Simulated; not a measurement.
**ZrO2 (111) on Pb(111): work function and capacitance**

How does ZrO2 (111) on Pb(111) act as a gate dielectric or work-function layer?

Main program and level: unnamed code; plane-wave DFT, PBE-D3(BJ), built-in PAW, in the first sound run; inputs show where later runs differ.

Report form: the programs' logs are mostly left out.

## 1. Starting point

The cell holds 4 atoms: 4 Pb. Cell: a = 3.585 Å, b = 3.585 Å, c = 26.411 Å, α = 90.0°, β = 90.0°, γ = 120.0°. Vacuum lies along c.

## 2. The bare metal

The metal alone, strained to the film's lattice, gives the work function from which the change is counted. The dipole correction removes the false field that a one-sided slab makes across the periodic vacuum, so each face gets a flat vacuum level of its own.

Input file input.yaml:

```yaml
crystal:
  lattice:
    - [3.58503138, 0.0, 0.0]
    - [-1.79251569, 3.10472825, 0.0]
    - [0.0, 0.0, 26.4109222428]
  atoms:
    - { symbol: Pb, position: [0.0, 0.0, 0.3407681079] }
    - { symbol: Pb, position: [0.66666667, 0.33333333, 0.4469227026] }
    - { symbol: Pb, position: [0.33333333, 0.66666667, 0.5530772974] }
    - { symbol: Pb, position: [0.0, 0.0, 0.6592318921] }
kpoints:
  mp_grid: { grid: [12, 12, 1] }
hamiltonian:
  xc: pbe
  dispersion: d3bj
scf:
  occupations: { method: fermi_dirac, width: 0.1 }
  convergence: { dr2_threshold: 1.0e-09 }
efield:
  axis: 3
  dipole_correction: true
  ramp_position: 0.97
  ramp_width: 0.06
relax:
  f_tol: 0.005
  max_steps: 90
  constraints: [{ sites: [0, 1] }]
output:
  write_potential: true
  write_density: true
  volumetric_format: npy
```

On the command line:

```
dft run input.yaml --threads 4 --pin off --max-ram 8192MiB --backend cpu --events-out ev --progress --plain --runs-dir out
```

It took 70 s on 4 threads of Intel Xeon at 2.50GHz (Skylake/Cascade Lake), shared host; peak memory 0.67 GiB.

The steps of the relaxation:

| step | energy less that of the first step (eV) | largest force component (eV/Å) |
| --- | --- | --- |
| 1 | 0.0000 | 0.1148 |
| 2 | -0.0031 | 0.0558 |
| 3 | -0.0036 | 0.0400 |
| 4 | -0.0040 | 0.0105 |
| 5 | -0.0040 | 0.0028 |

Forces are held to the 6 operations that the run works with; a distortion that breaks them can't arise in this run.

The atoms that moved most (Å):

| atom | dx | dy | dz | length |
| --- | --- | --- | --- | --- |
| Pb3 | 0.000 | 0.000 | 0.054 | 0.054 |
| Pb4 | 0.000 | 0.000 | -0.018 | 0.018 |

The relaxed structure:

```xyz
4
Lattice="3.5850 0.0000 0.0000 -1.7925 3.1047 0.0000 0.0000 0.0000 26.4109" Properties=species:S:1:pos:R:3
Pb    0.0000    0.0000    9.0000
Pb    1.7925    1.0349   11.8036
Pb    0.0000    2.0698   14.6613
Pb    0.0000    0.0000   17.3924
```

Numbers from this step:

* energy at zero smearing: -47626.5247 eV
* work function, upper face: 3.878 eV
* dipole along the normal: -8.32e-4 e·Å

Running mean over 2.804 and then 2.927 Å of the planar mean; the ramp of the sawtooth is left out. Electron's electrostatic potential energy less the Fermi level against z:

| z (Å) | electron's electrostatic potential energy less the Fermi level (eV) |
| --- | --- |
| 3.5 | 3.86 |
| 4.0 | 3.86 |
| 4.5 | 3.84 |
| 5.0 | 3.80 |
| 5.5 | 3.65 |
| 6.0 | 3.20 |
| 6.5 | 2.31 |
| 7.0 | 1.02 |
| 7.5 | -0.445 |
| 8.0 | -1.93 |
| 8.5 | -3.29 |
| 9.0 | -4.32 |
| 9.5 | -4.92 |
| 10.0 | -5.13 |
| 10.5 | -5.18 |
| 11.0 | -5.18 |
| 11.5 | -5.16 |
| 12.0 | -5.12 |
| 12.5 | -5.08 |
| 13.0 | -5.07 |
| 13.5 | -5.08 |
| 14.0 | -5.12 |
| 14.5 | -5.21 |
| 15.0 | -5.32 |
| 15.5 | -5.38 |
| 16.0 | -5.39 |
| 16.5 | -5.31 |
| 17.0 | -4.99 |
| 17.5 | -4.24 |
| 18.0 | -3.05 |
| 18.5 | -1.61 |
| 19.0 | -0.112 |
| 19.5 | 1.34 |
| 20.0 | 2.55 |
| 20.5 | 3.34 |
| 21.0 | 3.72 |
| 21.5 | 3.83 |
| 22.0 | 3.86 |
| 22.5 | 3.87 |
| 23.0 | 3.88 |

The relaxation took 5 steps and lowered the energy by 0.0040 eV; the largest force on the free atoms ends at 0.0028 eV/Å.

The work function of the upper face is 3.88 eV.

## 3. Film on the metal, relaxed, 7 atoms, units 1

System of this step: 1 unit of ZrO2 (111) on Pb(111). The cell holds 7 atoms: 4 Pb, 2 O and 1 Zr. Cell: a = 3.585 Å, b = 3.585 Å, c = 29.655 Å, α = 90.0°, β = 90.0°, γ = 120.0°. Regions: metal, 4 atoms (4 Pb); film, 3 atoms (2 O and 1 Zr). Vacuum lies along c.

The structure is relaxed first, because levels and dipoles at a surface follow the positions of the outer atoms.

input.yaml, the sections that differ from step 2:

```yaml
crystal:
  lattice:
    - [3.58503138, 0.0, 0.0]
    - [-1.79251569, 3.10472825, 0.0]
    - [0.0, 0.0, 29.6553051752]
  atoms:
    - { symbol: Pb, position: [0.0, 0.0, 0.3034870134] }
    - { symbol: Pb, position: [0.66666667, 0.33333333, 0.3980279642] }
    - { symbol: Pb, position: [0.33333333, 0.66666667, 0.492568915] }
    - { symbol: Pb, position: [0.0, 0.0, 0.5871098658] }
    - { symbol: O, position: [0.3333333333, 0.6666666667, 0.6471598296] }
    - { symbol: Zr, position: [0.9999999933, 6.7e-09, 0.6718364081] }
    - { symbol: O, position: [0.6666666633, 0.3333333367, 0.6965129866] }
# kpoints, hamiltonian, scf, efield, relax, output: as in step 2
```

Wall time 4.1 min (4 threads); peak memory 0.82 GiB.

Step by step:

| step | energy less that of the first step (eV) | largest force component (eV/Å) |
| --- | --- | --- |
| 1 | 0.0000 | 6.4200 |
| 2 | -1.1570 | 1.7327 |
| 3 | -1.5074 | 0.5193 |
| 4 | -1.6333 | 0.4057 |
| 5 | -1.6979 | 0.1863 |
| 6 | -1.7367 | 0.1039 |
| 7 | -1.7566 | 0.0433 |
| 8 | -1.7624 | 0.0120 |
| 9 | -1.7627 | 0.0165 |
| 10 | -1.7627 | 0.0159 |
| 11 | -1.7627 | 0.0006 |

Relaxation step 10 was tried and not accepted.

Forces are held to the 6 operations that the run works with; a distortion that breaks them can't arise in this run.

The atoms that moved most (Å):

| atom | dx | dy | dz | length |
| --- | --- | --- | --- | --- |
| O7 | 0.000 | 0.000 | 1.215 | 1.215 |
| Zr6 | 0.000 | 0.000 | 1.132 | 1.132 |
| O5 | 0.000 | 0.000 | 1.038 | 1.038 |
| Pb3 | 0.000 | 0.000 | 0.079 | 0.079 |
| Pb4 | 0.000 | 0.000 | -0.025 | 0.025 |

Final coordinates:

```cif
data_structure
_symmetry_space_group_name_H-M 'P 1'
_symmetry_Int_Tables_number 1
_cell_length_a 3.5850
_cell_length_b 3.5850
_cell_length_c 29.6553
_cell_angle_alpha 90.000
_cell_angle_beta 90.000
_cell_angle_gamma 120.000
_cell_volume 330.08
loop_
_atom_site_label
_atom_site_type_symbol
_atom_site_fract_x
_atom_site_fract_y
_atom_site_fract_z
_atom_site_occupancy
Pb1 Pb 0.00000 0.00000 0.30349 1
Pb2 Pb 0.66667 0.33333 0.39803 1
Pb3 Pb 0.33333 0.66667 0.49524 1
Pb4 Pb 0.00000 0.00000 0.58628 1
O5 O 0.33333 0.66667 0.68217 1
Zr6 Zr 0.00000 0.00000 0.71000 1
O7 O 0.66667 0.33333 0.73748 1
```

This step gave:

- energy at zero smearing: -52949.6209 eV
- work function, upper face: 4.468 eV
- work function, lower face: 3.900 eV
- dipole along the normal: -0.03495 e·Å
- step between the vacuum levels: 0.5682 eV

Running mean over 2.804 and then 2.927 Å of the planar mean; the ramp of the sawtooth is left out. Table of electron's electrostatic potential energy less the Fermi level by z:

z (Å), electron's electrostatic potential energy less the Fermi level (eV) and a bar from the least value:
```
      3.5       3.90 ############################
      4.0       3.89 ############################
      4.5       3.88 ############################
      5.0       3.83 ############################
      5.5       3.68 ############################
      6.0       3.22 ###########################
      6.5       2.33 ########################
      7.0       1.05 #####################
      7.5      -0.43 #################
      8.0      -1.92 #############
      8.5      -3.29 #########
      9.0      -4.32 #######
      9.5      -4.92 #####
     10.0      -5.14 ####
     10.5      -5.19 ####
     11.0      -5.19 ####
     11.5      -5.14 ####
     12.0      -5.08 #####
     12.5      -5.02 #####
     13.0      -5.01 #####
     13.5      -5.01 #####
     14.0      -5.07 #####
     14.5      -5.21 ####
     15.0      -5.36 ####
     15.5      -5.47 ###
     16.0      -5.48 ###
     16.5      -5.40 ####
     17.0      -5.09 ####
     17.5      -4.53 ######
     18.0      -3.98 #######
     18.5      -3.72 ########
     19.0      -3.97 #######
     19.5      -4.66 ######
     20.0      -5.60 ###
     20.5      -6.46 #
     21.0      -6.76 
     21.5      -6.20 ##
     22.0      -4.65 ######
     22.5      -2.49 ###########
     23.0      -0.23 #################
     23.5       1.72 #######################
     24.0       3.15 ##########################
     24.5       4.00 #############################
     25.0       4.36 ##############################
     25.5       4.45 ##############################
     26.0       4.46 ##############################
     26.5       4.47 ##############################
```

The relaxation took 11 steps and lowered the energy by 1.8 eV; the largest force on the free atoms ends at 6.1e-4 eV/Å.

The work function is now 4.47 eV, +0.59 eV from the bare metal.

## 4. Atoms held, 7 atoms, units 1, field 0.1 V/Å

A sawtooth potential applies the field, turning back in the middle of the vacuum. With the dipole correction the typed value is the field outside the slab. The induced dipole is small, so the SCF threshold is tight.

Input file input.yaml:

```yaml
crystal:
  lattice:
    - [3.5850313809, 0.0, 0.0]
    - [-1.7925156904, 3.1047282492, 0.0]
    - [0.0, 0.0, 29.6553051752]
  atoms:
    - { symbol: Pb, position: [0.0, 0.0, 0.3034870134] }
    - { symbol: Pb, position: [0.6666666667, 0.3333333333, 0.3980279642] }
    - { symbol: Pb, position: [0.3333333333, 0.6666666667, 0.4952420627] }
    - { symbol: Pb, position: [0.0, 0.0, 0.5862809603] }
    - { symbol: O, position: [0.3333333333, 0.6666666667, 0.6821701587] }
    - { symbol: Zr, position: [1.0, 0.0, 0.7100011566] }
    - { symbol: O, position: [0.6666666667, 0.3333333333, 0.7374769824] }
kpoints:
  mp_grid: { grid: [12, 12, 1] }
hamiltonian:
  xc: pbe
  dispersion: d3bj
scf:
  occupations: { method: fermi_dirac, width: 0.1 }
  convergence: { dr2_threshold: 1.0e-10 }
efield:
  axis: 3
  dipole_correction: true
  ramp_position: 0.97
  ramp_width: 0.06
  amplitude: 0.1
output:
  write_potential: true
  write_density: true
  volumetric_format: npy
```

It took 39 s on 4 threads; peak memory 0.85 GiB.

Numbers from this step:

```
energy at zero smearing : -52949.6225 eV
dipole along the normal : 0.05711 e·Å
```

The dipole is 0.0571 e·Å.

## 5. Atoms held, 7 atoms, units 1, field -0.1 V/Å

Edit input.yaml of step 4 so:

```diff
@@ -26,3 +26,3 @@
   ramp_width: 0.06
-  amplitude: 0.1
+  amplitude: -0.1
 output:
```

Wall time 42 s (4 threads); peak memory 0.85 GiB; 1.8 min of CPU time.

This step gave:

| Item | Value |
| --- | --- |
| energy at zero smearing | -52949.6288 eV |
| dipole along the normal | -0.1270 e·Å |

The dipole is -0.127 e·Å.

## 6. Response with the atoms held, 7 atoms, units 1

This step: plane-wave DFT, PBE-D3(BJ), built-in PAW; a film on a metal in a field, atoms held.

The two fields give this film's response with the atoms held: the electronic part.

Numbers from this step:

```yaml
equivalent_conductor_thickness_p_eps_0ae: 14.96 Å
distance_between_the_outer_atoms: 12.87 Å
vacuum_equivalent_thickness: -0.3138 Å
film_thickness: 4.484 Å
```

Local field over the applied field, running mean. From the potentials at -0.1 and 0.1 V/Å; running mean over 2.804 and then 2.927 Å. Table of local field over applied field by z:

| z (Å) | local field over applied field |
| --- | --- |
| 5 | 0.942 |
| 6 | 0.808 |
| 7 | 0.575 |
| 8 | 0.304 |
| 9 | 0.104 |
| 10 | 0.0103 |
| 11 | -0.00681 |
| 12 | -8.4e-4 |
| 13 | 0.00540 |
| 14 | 0.00385 |
| 15 | -9.8e-4 |
| 16 | -0.00251 |
| 17 | 0.0130 |
| 18 | 0.0445 |
| 19 | 0.0838 |
| 20 | 0.125 |
| 21 | 0.213 |
| 22 | 0.392 |
| 23 | 0.637 |
| 24 | 0.847 |
| 25 | 0.961 |

The induced electron density oscillates, so the rows of the table below give means over windows of 1 Å about each position, cut where the curve ends. Its maxima inside the range that stand out by 2 % of the span (Å: e/Å³ per V/Å): 7.6: 0.00337, 9.9: 5.7e-4, 12.2: -1.6e-5, 13.6: 1.6e-4, 15.4: 2.2e-4, 17.3: 2.1e-4, 19.6: 4.1e-5, 20.5: 0.00113, 21.4: -1.3e-4, 21.9: -0.00173. Its minima: 9.0: -2.1e-4, 10.8: -2.9e-4, 12.8: -1.9e-4, 14.2: -1.3e-5, 16.5: -4.6e-4, 18.7: -8.9e-4, 20.0: -4.2e-4, 21.1: -5.6e-4, 21.8: -0.00191, 22.5: -0.00337.

Electrons, planar mean, per unit field. Table of induced electron density by z; means over each step:

| z (Å) | induced electron density (e/Å³ per V/Å) |
| --- | --- |
| 5 | 1.4e-4 |
| 6 | 6.8e-4 |
| 7 | 0.00234 |
| 8 | 0.00229 |
| 9 | -6.0e-5 |
| 10 | 3.2e-4 |
| 11 | -2.0e-4 |
| 12 | -5.4e-5 |
| 13 | -6.3e-5 |
| 14 | 6.4e-5 |
| 15 | 1.5e-4 |
| 16 | -1.4e-4 |
| 17 | 6.2e-6 |
| 18 | -2.4e-4 |
| 19 | -5.3e-4 |
| 20 | 9.7e-5 |
| 21 | 5.9e-5 |
| 22 | -0.00200 |
| 23 | -0.00236 |
| 24 | -4.8e-4 |
| 25 | -5.5e-5 |

By hand: between -0.1 and 0.1 V/Å the dipole changes by 0.1841 e·Å, a slope of 0.9205 e·Å²/V. A perfect conductor of thickness t has p = ε₀AEt, so t = 180.95 × 0.9205 / 11.131 = 14.96 Å (e/ε₀ = 180.95 V·Å, A in Å²).

From the metal's top layer to the film's top atom it is 4.5 Å, gap included. Seen from far outside, the potential is that of a bare conductor whose surface lies 0.31 Å over the top atom: the vacuum-equivalent thickness, -0.31 Å.

## 7. Relaxing in the field, 7 atoms, units 1, field 0.1 V/Å

This step: plane-wave DFT, PBE-D3(BJ), built-in PAW.

Now the atoms may follow the field. A weak field makes forces of meV/Å to tens of meV/Å, so the force tolerance is set well below the usual one.

Edit input.yaml of step 5 so:

```diff
@@ -26,3 +26,7 @@
   ramp_width: 0.06
-  amplitude: -0.1
+  amplitude: 0.1
+relax:
+  f_tol: 0.001
+  max_steps: 60
+  constraints: [{ sites: [0, 1] }]
 output:
```

Wall time 1.8 min (4 threads); peak memory 0.8 GiB.

Relaxation path:

| step | energy less that of the first step (eV) | largest force component (eV/Å) |
| --- | --- | --- |
| 1 | 0.0000 | 0.0738 |
| 2 | -0.0001 | 0.0403 |
| 3 | -0.0002 | 0.0010 |
| 4 | -0.0002 | 0.0006 |
| 5 | -0.0002 | 0.0001 |

The run keeps the 6 symmetry operations that it works with, so distortions that break them were not tested.

Final coordinates:

```xyz
7
Lattice="3.5850 0.0000 0.0000 -1.7925 3.1047 0.0000 0.0000 0.0000 29.6553" Properties=species:S:1:pos:R:3
Pb    0.0000    0.0000    9.0000
Pb    1.7925    1.0349   11.8036
Pb    0.0000    2.0698   14.6861
Pb    0.0000    0.0000   17.3873
O     0.0000    2.0698   20.2352
Zr    3.5850    0.0000   21.0647
O     1.7925    1.0349   21.8750
```

Numbers from this step:

```
energy at zero smearing : -52949.6225 eV
dipole along the normal : 0.06047 e·Å
```

The relaxation took 5 steps and lowered the energy by 1.7e-4 eV; the largest force on the free atoms ends at 1.1e-4 eV/Å.

The dipole is 0.0605 e·Å.

## 8. Relaxing in the field, 7 atoms, units 1, field -0.1 V/Å

The opposite sign, again from the field-free geometry; the difference of the two cancels what relaxes without a field.

Edit input.yaml of step 7 so:

```diff
@@ -26,3 +26,3 @@
   ramp_width: 0.06
-  amplitude: 0.1
+  amplitude: -0.1
 relax:
```

It took 74 s on 4 threads; peak memory 0.79 GiB; 3.3 min of CPU time.

Hardly anything moved in the relaxation; the energy changed by under 0.2 meV an atom.

Numbers from this step:

| Property | Result |
| --- | --- |
| energy at zero smearing | -52949.6290 eV |
| dipole along the normal | -0.1302 e·Å |

The relaxation took 3 steps and lowered the energy by 1.6e-4 eV; the largest force on the free atoms ends at 3.7e-4 eV/Å.

The dipole is -0.130 e·Å.

## 9. Response with the atoms relaxed, 7 atoms, units 1

This step: plane-wave DFT, PBE-D3(BJ), built-in PAW; a film on a metal in a field, atoms relaxed.

The two relaxed runs give the static response.

Numbers from this step:

```yaml
equivalent_conductor_thickness_p_eps_0ae: 15.50 Å
vacuum_equivalent_thickness: -0.8362 Å
film_thickness: 4.485 Å
```

Local field over the applied field, running mean. From the potentials at -0.1 and 0.1 V/Å; running mean over 2.804 and then 2.927 Å. Table of local field over applied field by z:

z (Å), local field over applied field and a bar from the least value:
```
        5      0.942 #############################
        6      0.808 #########################
        7      0.575 ###################
        8      0.304 ############
        9      0.104 #######
       10      0.010 #####
       11     -0.013 ####
       12     -0.014 ####
       13      0.004 #####
       14      0.022 #####
       15      0.025 #####
       16      0.000 #####
       17      0.029 #####
       18      0.146 ########
       19      0.098 #######
       20     -0.043 ###
       21     -0.179 
       22      0.171 #########
       23      0.599 ####################
       24      0.943 #############################
       25      0.990 ##############################
```

From the metal's top layer to the film's top atom it is 4.5 Å, gap included. Seen from far outside, the potential is that of a bare conductor whose surface lies 0.84 Å over the top atom: the vacuum-equivalent thickness, -0.84 Å.

(Part 1 of 3 ends here.)

[Logs are printed without paths, hosts, clocks, repeated set-up lines and the standing remarks that a program may print on its own settings, such as how far it seeks lower states.]

[Hosts, paths, dates, database ids (printed as entryN), source tags and the programs' standing remarks are cut or masked in the printed files.]

[Maps of the electrostatic potential energy from the program leave out the sawtooth potential of an applied field or a dipole correction, so their vacuum need not be flat; planar profiles and work functions include it.]
